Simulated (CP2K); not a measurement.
# Core excitations of carboxyacetonitrile, part 2 of 2

Where do the core excitations of carboxyacetonitrile lie (O K edge), and which settings decide that?

CP2K 2026.2; core excitations of carboxyacetonitrile by linear-response TDDFT with core-valence separation.

So far. Step 2 (Geometry): The optimisation converged. Bond lengths (Å): N1–C2 1.162, C2–C3 1.454, C3–C4 1.525, C4–O5 1.210, C4–O6 1.362, C–H 1.101, O–H 0.980. Step 4 (GW2X correction, O K edge): Against PBEh(45%) in aug-cc-pVDZ, the leading lines move by +5.00 eV (O5, to 532.43) and +5.36 eV (O6, to 536.30).

## (5) Another functional, O K edge

Level of this step: core excitations by linear-response TDDFT with core-valence separation, all-electron GAPW, BHandHLYP (CP2K).

Changed: functional from PBEh(45%) to BHandHLYP.

Input file run.inp:

```
&GLOBAL
  PROJECT mol
  RUN_TYPE ENERGY
  PRINT_LEVEL LOW
  PREFERRED_DIAG_LIBRARY SCALAPACK
&END GLOBAL
&FORCE_EVAL
  &DFT
    BASIS_SET_FILE_NAME EMSL_BASIS_SETS
    POTENTIAL_FILE_NAME POTENTIAL
    AUTO_BASIS RI_XAS MEDIUM
    CHARGE 0
    &MGRID
      CUTOFF 300
      REL_CUTOFF 50
      NGRIDS 5
    &END MGRID
    &QS
      METHOD GAPW
    &END QS
    &POISSON
      PERIODIC NONE
      PSOLVER WAVELET
    &END POISSON
    &SCF
      SCF_GUESS ATOMIC
      EPS_SCF 1.0E-07
      MAX_SCF 60
    &END SCF
    &XC
      &XC_FUNCTIONAL
        &HYB_GGA_XC_BHANDHLYP
        &END HYB_GGA_XC_BHANDHLYP
      &END XC_FUNCTIONAL
      &HF
        FRACTION 0.5
        &MEMORY
          MAX_MEMORY 4800
        &END MEMORY
      &END HF
    &END XC
    &XAS_TDP
      &DONOR_STATES
        DEFINE_EXCITED BY_INDEX
        ATOM_LIST 5 6
        STATE_TYPES 1s 1s
        N_SEARCH 6
        LOCALIZE
      &END DONOR_STATES
      TAMM_DANCOFF T
      N_EXCITED 30
      GRID O 150 200
      &KERNEL
        RI_REGION 3
        &XC_FUNCTIONAL
          &HYB_GGA_XC_BHANDHLYP
          &END HYB_GGA_XC_BHANDHLYP
        &END XC_FUNCTIONAL
        &EXACT_EXCHANGE
          FRACTION 0.5
        &END EXACT_EXCHANGE
      &END KERNEL
    &END XAS_TDP
    &LOCALIZE
    &END LOCALIZE
  &END DFT
  &SUBSYS
    &CELL
      ABC 13 13 13
      PERIODIC NONE
    &END CELL
    &TOPOLOGY
      &CENTER_COORDINATES
      &END CENTER_COORDINATES
    &END TOPOLOGY
    &COORD
      N    -2.276177    1.271187    1.204081
      C    -1.546331    0.667496    0.530764
      C    -0.643595   -0.094811   -0.317355
      C     0.803280   -0.039231    0.160678
      O     1.224820    0.561731    1.123183
      O     1.584895   -0.782987   -0.670203
      H    -0.958289   -1.148727   -0.358258
      H    -0.686204    0.276028   -1.352838
      H     2.497601   -0.710686   -0.320051
    &END COORD
    &KIND N
      BASIS_SET aug-cc-pVDZ
      POTENTIAL ALL
    &END KIND
    &KIND C
      BASIS_SET aug-cc-pVDZ
      POTENTIAL ALL
    &END KIND
    &KIND O
      BASIS_SET aug-cc-pVDZ
      POTENTIAL ALL
    &END KIND
    &KIND H
      BASIS_SET aug-cc-pVDZ
      POTENTIAL ALL
    &END KIND
  &END SUBSYS
&END FORCE_EVAL
```

Command:

```
$ OMP_NUM_THREADS=2 cp2k.psmp -i run.inp -o run.out
```

Numbers of over 12 decimals in the logs are rounded to 6 here.

The log of the run:

```text
 [... SCF ...]
 Total energy:                                              -321.186544
 [...]
  # Start of calculations for donor state of type 1s for atom   5 of kind O
    The following localized MO(s) have been associated with the donor state(s)
    based on the overlap with the components of a minimal STO basis:
                                             Spin   MO index     overlap(sum)
                                                1          2          0.99622
[...]
Mulliken population analysis retricted to the associated MO(s) yields:
                                                  Spin  MO index     charge
                                                     1         1      0.997
    Calculations done:
    First singlet XAS excitation energy (eV):                533.589727
  !===========================================================================!
  !     End of TDDFPT driven X-rays absorption spectroscopy calculations      !
  !===========================================================================!
 ENERGY| Total FORCE_EVAL ( QS ) energy [hartree]           -321.186544
```

Wall time 89 s (2 threads of Arm Neoverse V1, shared host); peak memory 1.6 GiB; 2.5 min of CPU time.

Against PBEh(45%) in aug-cc-pVDZ, the leading lines move by +2.55 eV (O5, to 529.98) and +2.65 eV (O6, to 533.59). The next line of O5 over the strength cut lies 4.11 eV higher, against 4.03.

## (6) Another basis, O K edge

Changed: basis from aug-cc-pVDZ to pc-1.

Input file run.inp:

```
&GLOBAL
  PROJECT mol
  RUN_TYPE ENERGY
  PRINT_LEVEL LOW
  PREFERRED_DIAG_LIBRARY SCALAPACK
&END GLOBAL
&FORCE_EVAL
  &DFT
    BASIS_SET_FILE_NAME EMSL_BASIS_SETS
    POTENTIAL_FILE_NAME POTENTIAL
    AUTO_BASIS RI_XAS MEDIUM
    CHARGE 0
    &MGRID
      CUTOFF 300
      REL_CUTOFF 50
      NGRIDS 5
    &END MGRID
    &QS
      METHOD GAPW
    &END QS
    &POISSON
      PERIODIC NONE
      PSOLVER WAVELET
    &END POISSON
    &SCF
      SCF_GUESS ATOMIC
      EPS_SCF 1.0E-07
      MAX_SCF 60
    &END SCF
    &XC
      &XC_FUNCTIONAL
        &HYB_GGA_XC_PBEH
          _BETA 0.45
        &END HYB_GGA_XC_PBEH
      &END XC_FUNCTIONAL
      &HF
        FRACTION 0.45
        &MEMORY
          MAX_MEMORY 4800
        &END MEMORY
      &END HF
    &END XC
    &XAS_TDP
      &DONOR_STATES
        DEFINE_EXCITED BY_INDEX
        ATOM_LIST 5 6
        STATE_TYPES 1s 1s
        N_SEARCH 6
        LOCALIZE
      &END DONOR_STATES
      TAMM_DANCOFF T
      N_EXCITED 30
      GRID O 150 200
      &KERNEL
        RI_REGION 3
        &XC_FUNCTIONAL
          &HYB_GGA_XC_PBEH
            _BETA 0.45
          &END HYB_GGA_XC_PBEH
        &END XC_FUNCTIONAL
        &EXACT_EXCHANGE
          FRACTION 0.45
        &END EXACT_EXCHANGE
      &END KERNEL
    &END XAS_TDP
    &LOCALIZE
    &END LOCALIZE
  &END DFT
  &SUBSYS
    &CELL
      ABC 13 13 13
      PERIODIC NONE
    &END CELL
    &TOPOLOGY
      &CENTER_COORDINATES
      &END CENTER_COORDINATES
    &END TOPOLOGY
    &COORD
      N    -2.276177    1.271187    1.204081
      C    -1.546331    0.667496    0.530764
      C    -0.643595   -0.094811   -0.317355
      C     0.803280   -0.039231    0.160678
      O     1.224820    0.561731    1.123183
      O     1.584895   -0.782987   -0.670203
      H    -0.958289   -1.148727   -0.358258
      H    -0.686204    0.276028   -1.352838
      H     2.497601   -0.710686   -0.320051
    &END COORD
    &KIND N
      BASIS_SET pc-1
      POTENTIAL ALL
    &END KIND
    &KIND C
      BASIS_SET pc-1
      POTENTIAL ALL
    &END KIND
    &KIND O
      BASIS_SET pc-1
      POTENTIAL ALL
    &END KIND
    &KIND H
      BASIS_SET pc-1
      POTENTIAL ALL
    &END KIND
  &END SUBSYS
&END FORCE_EVAL
```

The log of the run:

```text
 [... SCF ...]
 Total energy:                                              -320.897772
 [...]
  # Start of calculations for donor state of type 1s for atom   5 of kind O
    The following localized MO(s) have been associated with the donor state(s)
    based on the overlap with the components of a minimal STO basis:
                                             Spin   MO index     overlap(sum)
                                                1          2          0.99864
[...]
Mulliken population analysis retricted to the associated MO(s) yields:
                                                  Spin  MO index     charge
                                                     1         1      0.999
    Calculations done:
    First singlet XAS excitation energy (eV):                530.317789
  !===========================================================================!
  !     End of TDDFPT driven X-rays absorption spectroscopy calculations      !
  !===========================================================================!
 ENERGY| Total FORCE_EVAL ( QS ) energy [hartree]           -320.897772
```

Run time: 46 s. Hardware: 2 threads; peak memory 1.2 GiB.

Against PBEh(45%) in aug-cc-pVDZ, the leading lines move by -0.70 eV (O5, to 526.73) and -0.62 eV (O6, to 530.32); the strength of O5's goes from 0.0413 to 0.0435. The next line of O5 over the strength cut lies 5.21 eV higher, against 4.03.

```
                  atom  energy (eV)  states  strength, one atom
      O5 (bonded to C)       526.73       1              0.0435
                             531.94       1              0.0034
                             532.84       1              0.0088
                             535.23       1              0.0122
O6 (bonded to C and H)       530.32       1              0.0170
                             531.19       1              0.0258
                             533.41       1              0.0169
                             533.96       1              0.0094
```

## (7) Full TDDFT, O K edge

Changed: the Tamm–Dancoff approximation dropped. The orbitals of the earlier run with this functional and basis are copied in, so most of the SCF is skipped.

Input file run.inp:

```
&GLOBAL
  PROJECT mol
  RUN_TYPE ENERGY
  PRINT_LEVEL LOW
  PREFERRED_DIAG_LIBRARY SCALAPACK
&END GLOBAL
&FORCE_EVAL
  &DFT
    BASIS_SET_FILE_NAME EMSL_BASIS_SETS
    POTENTIAL_FILE_NAME POTENTIAL
    AUTO_BASIS RI_XAS MEDIUM
    CHARGE 0
    &MGRID
      CUTOFF 300
      REL_CUTOFF 50
      NGRIDS 5
    &END MGRID
    &QS
      METHOD GAPW
    &END QS
    &POISSON
      PERIODIC NONE
      PSOLVER WAVELET
    &END POISSON
    &SCF
      SCF_GUESS RESTART
      EPS_SCF 1.0E-07
      MAX_SCF 60
    &END SCF
    &XC
      &XC_FUNCTIONAL
        &HYB_GGA_XC_PBEH
          _BETA 0.45
        &END HYB_GGA_XC_PBEH
      &END XC_FUNCTIONAL
      &HF
        FRACTION 0.45
        &MEMORY
          MAX_MEMORY 4800
        &END MEMORY
      &END HF
    &END XC
    &XAS_TDP
      &DONOR_STATES
        DEFINE_EXCITED BY_INDEX
        ATOM_LIST 5 6
        STATE_TYPES 1s 1s
        N_SEARCH 6
        LOCALIZE
      &END DONOR_STATES
      TAMM_DANCOFF F
      N_EXCITED 30
      GRID O 150 200
      &KERNEL
        RI_REGION 3
        &XC_FUNCTIONAL
          &HYB_GGA_XC_PBEH
            _BETA 0.45
          &END HYB_GGA_XC_PBEH
        &END XC_FUNCTIONAL
        &EXACT_EXCHANGE
          FRACTION 0.45
        &END EXACT_EXCHANGE
      &END KERNEL
    &END XAS_TDP
    &LOCALIZE
    &END LOCALIZE
  &END DFT
  &SUBSYS
    &CELL
      ABC 13 13 13
      PERIODIC NONE
    &END CELL
    &TOPOLOGY
      &CENTER_COORDINATES
      &END CENTER_COORDINATES
    &END TOPOLOGY
    &COORD
      N    -2.276177    1.271187    1.204081
      C    -1.546331    0.667496    0.530764
      C    -0.643595   -0.094811   -0.317355
      C     0.803280   -0.039231    0.160678
      O     1.224820    0.561731    1.123183
      O     1.584895   -0.782987   -0.670203
      H    -0.958289   -1.148727   -0.358258
      H    -0.686204    0.276028   -1.352838
      H     2.497601   -0.710686   -0.320051
    &END COORD
    &KIND N
      BASIS_SET aug-cc-pVDZ
      POTENTIAL ALL
    &END KIND
    &KIND C
      BASIS_SET aug-cc-pVDZ
      POTENTIAL ALL
    &END KIND
    &KIND O
      BASIS_SET aug-cc-pVDZ
      POTENTIAL ALL
    &END KIND
    &KIND H
      BASIS_SET aug-cc-pVDZ
      POTENTIAL ALL
    &END KIND
  &END SUBSYS
&END FORCE_EVAL
```

The log of the run:

```text
 [... SCF ...]
 Total energy:                                              -321.014252
 [...]
  # Start of calculations for donor state of type 1s for atom   5 of kind O
    The following localized MO(s) have been associated with the donor state(s)
    based on the overlap with the components of a minimal STO basis:
                                             Spin   MO index     overlap(sum)
                                                1          2          0.99618
[...]
Mulliken population analysis retricted to the associated MO(s) yields:
                                                  Spin  MO index     charge
                                                     1         1      0.997
    Calculations done:
    First singlet XAS excitation energy (eV):                530.940065
  !===========================================================================!
  !     End of TDDFPT driven X-rays absorption spectroscopy calculations      !
  !===========================================================================!
 ENERGY| Total FORCE_EVAL ( QS ) energy [hartree]           -321.014252
```

It took 24 s on 2 threads; peak memory 1.6 GiB; 39 s of CPU time.

Against PBEh(45%) in aug-cc-pVDZ, the leading lines stay where they were.

## (8) Another input, O K edge

In this try the input is made faulty on purpose, to show what that does.

Input file run.inp:

```
&GLOBAL
  PROJECT mol
  RUN_TYPE ENERGY
  PRINT_LEVEL LOW
  PREFERRED_DIAG_LIBRARY SCALAPACK
&END GLOBAL
&FORCE_EVAL
  &DFT
    BASIS_SET_FILE_NAME EMSL_BASIS_SETS
    POTENTIAL_FILE_NAME POTENTIAL
    AUTO_BASIS RI_XAS MEDIUM
    CHARGE 0
    &MGRID
      CUTOFF 300
      REL_CUTOFF 50
      NGRIDS 5
    &END MGRID
    &QS
      METHOD GAPW
    &END QS
    &POISSON
      PERIODIC NONE
      PSOLVER WAVELET
    &END POISSON
    &SCF
      SCF_GUESS RESTART
      EPS_SCF 1.0E-07
      MAX_SCF 60
    &END SCF
    &XC
      &XC_FUNCTIONAL
        &HYB_GGA_XC_PBEH
          _BETA 0.45
        &END HYB_GGA_XC_PBEH
      &END XC_FUNCTIONAL
      &HF
        FRACTION 0.45
        &MEMORY
          MAX_MEMORY 4800
        &END MEMORY
      &END HF
    &END XC
    &XAS_TDP
      &DONOR_STATES
        DEFINE_EXCITED BY_INDEX
        ATOM_LIST 5 6
        STATE_TYPES 1s 1s
        N_SEARCH 6
        LOCALIZE
      &END DONOR_STATES
      TAMM_DANCOFF T
      N_EXCITED 2
      GRID O 150 200
      &KERNEL
        RI_REGION 3
        &XC_FUNCTIONAL
          &HYB_GGA_XC_PBEH
            _BETA 0.45
          &END HYB_GGA_XC_PBEH
        &END XC_FUNCTIONAL
        &EXACT_EXCHANGE
          FRACTION 0.45
        &END EXACT_EXCHANGE
      &END KERNEL
    &END XAS_TDP
    &LOCALIZE
    &END LOCALIZE
  &END DFT
  &SUBSYS
    &CELL
      ABC 13 13 13
      PERIODIC NONE
    &END CELL
    &TOPOLOGY
      &CENTER_COORDINATES
      &END CENTER_COORDINATES
    &END TOPOLOGY
    &COORD
      N    -2.276177    1.271187    1.204081
      C    -1.546331    0.667496    0.530764
      C    -0.643595   -0.094811   -0.317355
      C     0.803280   -0.039231    0.160678
      O     1.224820    0.561731    1.123183
      O     1.584895   -0.782987   -0.670203
      H    -0.958289   -1.148727   -0.358258
      H    -0.686204    0.276028   -1.352838
      H     2.497601   -0.710686   -0.320051
    &END COORD
    &KIND N
      BASIS_SET aug-cc-pVDZ
      POTENTIAL ALL
    &END KIND
    &KIND C
      BASIS_SET aug-cc-pVDZ
      POTENTIAL ALL
    &END KIND
    &KIND O
      BASIS_SET aug-cc-pVDZ
      POTENTIAL ALL
    &END KIND
    &KIND H
      BASIS_SET aug-cc-pVDZ
      POTENTIAL ALL
    &END KIND
  &END SUBSYS
&END FORCE_EVAL
```

The log of the run:

```text
 [... SCF ...]
 Total energy:                                              -321.014252
 [...]
  # Start of calculations for donor state of type 1s for atom   5 of kind O
    The following localized MO(s) have been associated with the donor state(s)
    based on the overlap with the components of a minimal STO basis:
                                             Spin   MO index     overlap(sum)
                                                1          2          0.99618
[...]
Mulliken population analysis retricted to the associated MO(s) yields:
                                                  Spin  MO index     charge
                                                     1         1      0.997
    Calculations done:
    First singlet XAS excitation energy (eV):                530.940362
  !===========================================================================!
  !     End of TDDFPT driven X-rays absorption spectroscopy calculations      !
  !===========================================================================!
 ENERGY| Total FORCE_EVAL ( QS ) energy [hartree]           -321.014252
```

Run time: 23 s. Hardware: 2 threads; peak memory 1.6 GiB; 39 s of CPU time.

The input has a fault: far too few excited states. Against PBEh(45%) in aug-cc-pVDZ, the leading lines stay where they were.

```csv
atom,energy (eV),states,"strength, one atom"
O5 (bonded to C),527.43,1,0.0413
,531.46,1,0.0016
O6 (bonded to C and H),530.94,1,0.0160
,531.62,1,0.0202
```

## (9) The O K edge level by level

```
           level  exact exchange (%)  O5 (eV)  O6 (eV)
       PBEh(45%)                  45   527.43   530.94
       BHandHLYP                  50   529.98   533.59
PBEh(45%) + GW2X                  45   532.43   536.30
```

Leading lines.

## (10) Outcome

- O 1s ionisation energy, PBEh(45%) + GW2X: O5 538.77 and O6 540.66 eV
- O K edge, leading lines, PBEh(45%) + GW2X: O5 532.43 eV and O6 536.30 eV

At the O K edge the leading line of O5 moves from 527.4 eV (PBEh(45%)) to 530.0 eV (BHandHLYP); with GW2X it lies at 532.4 eV (PBEh(45%)). At PBEh(45%) + GW2X the leading lines run from O5 (bonded to C) to O6 (bonded to C and H) over 3.87 eV. Lines are vertical, at one geometry, with no vibrational structure. GW2X ionisation energies and lines can be off by 1 to 2 eV either way, and a good line position may hide errors that cancel. These values hold no scalar relativity, about 0.4 eV for O 1s. Rydberg lines, and the discretised continuum above threshold, depend on the basis and the box.

[Banner, clock and machine lines of the logs are left out without a mark of their own.]

[Logs are printed without paths, hosts, clocks, repeated set-up lines and the standing remarks that a program may print on its own settings, such as how far it seeks lower states.]

[Hosts, paths, dates, database ids (printed as entryN), source tags and the programs' standing remarks are cut or masked in the printed files.]
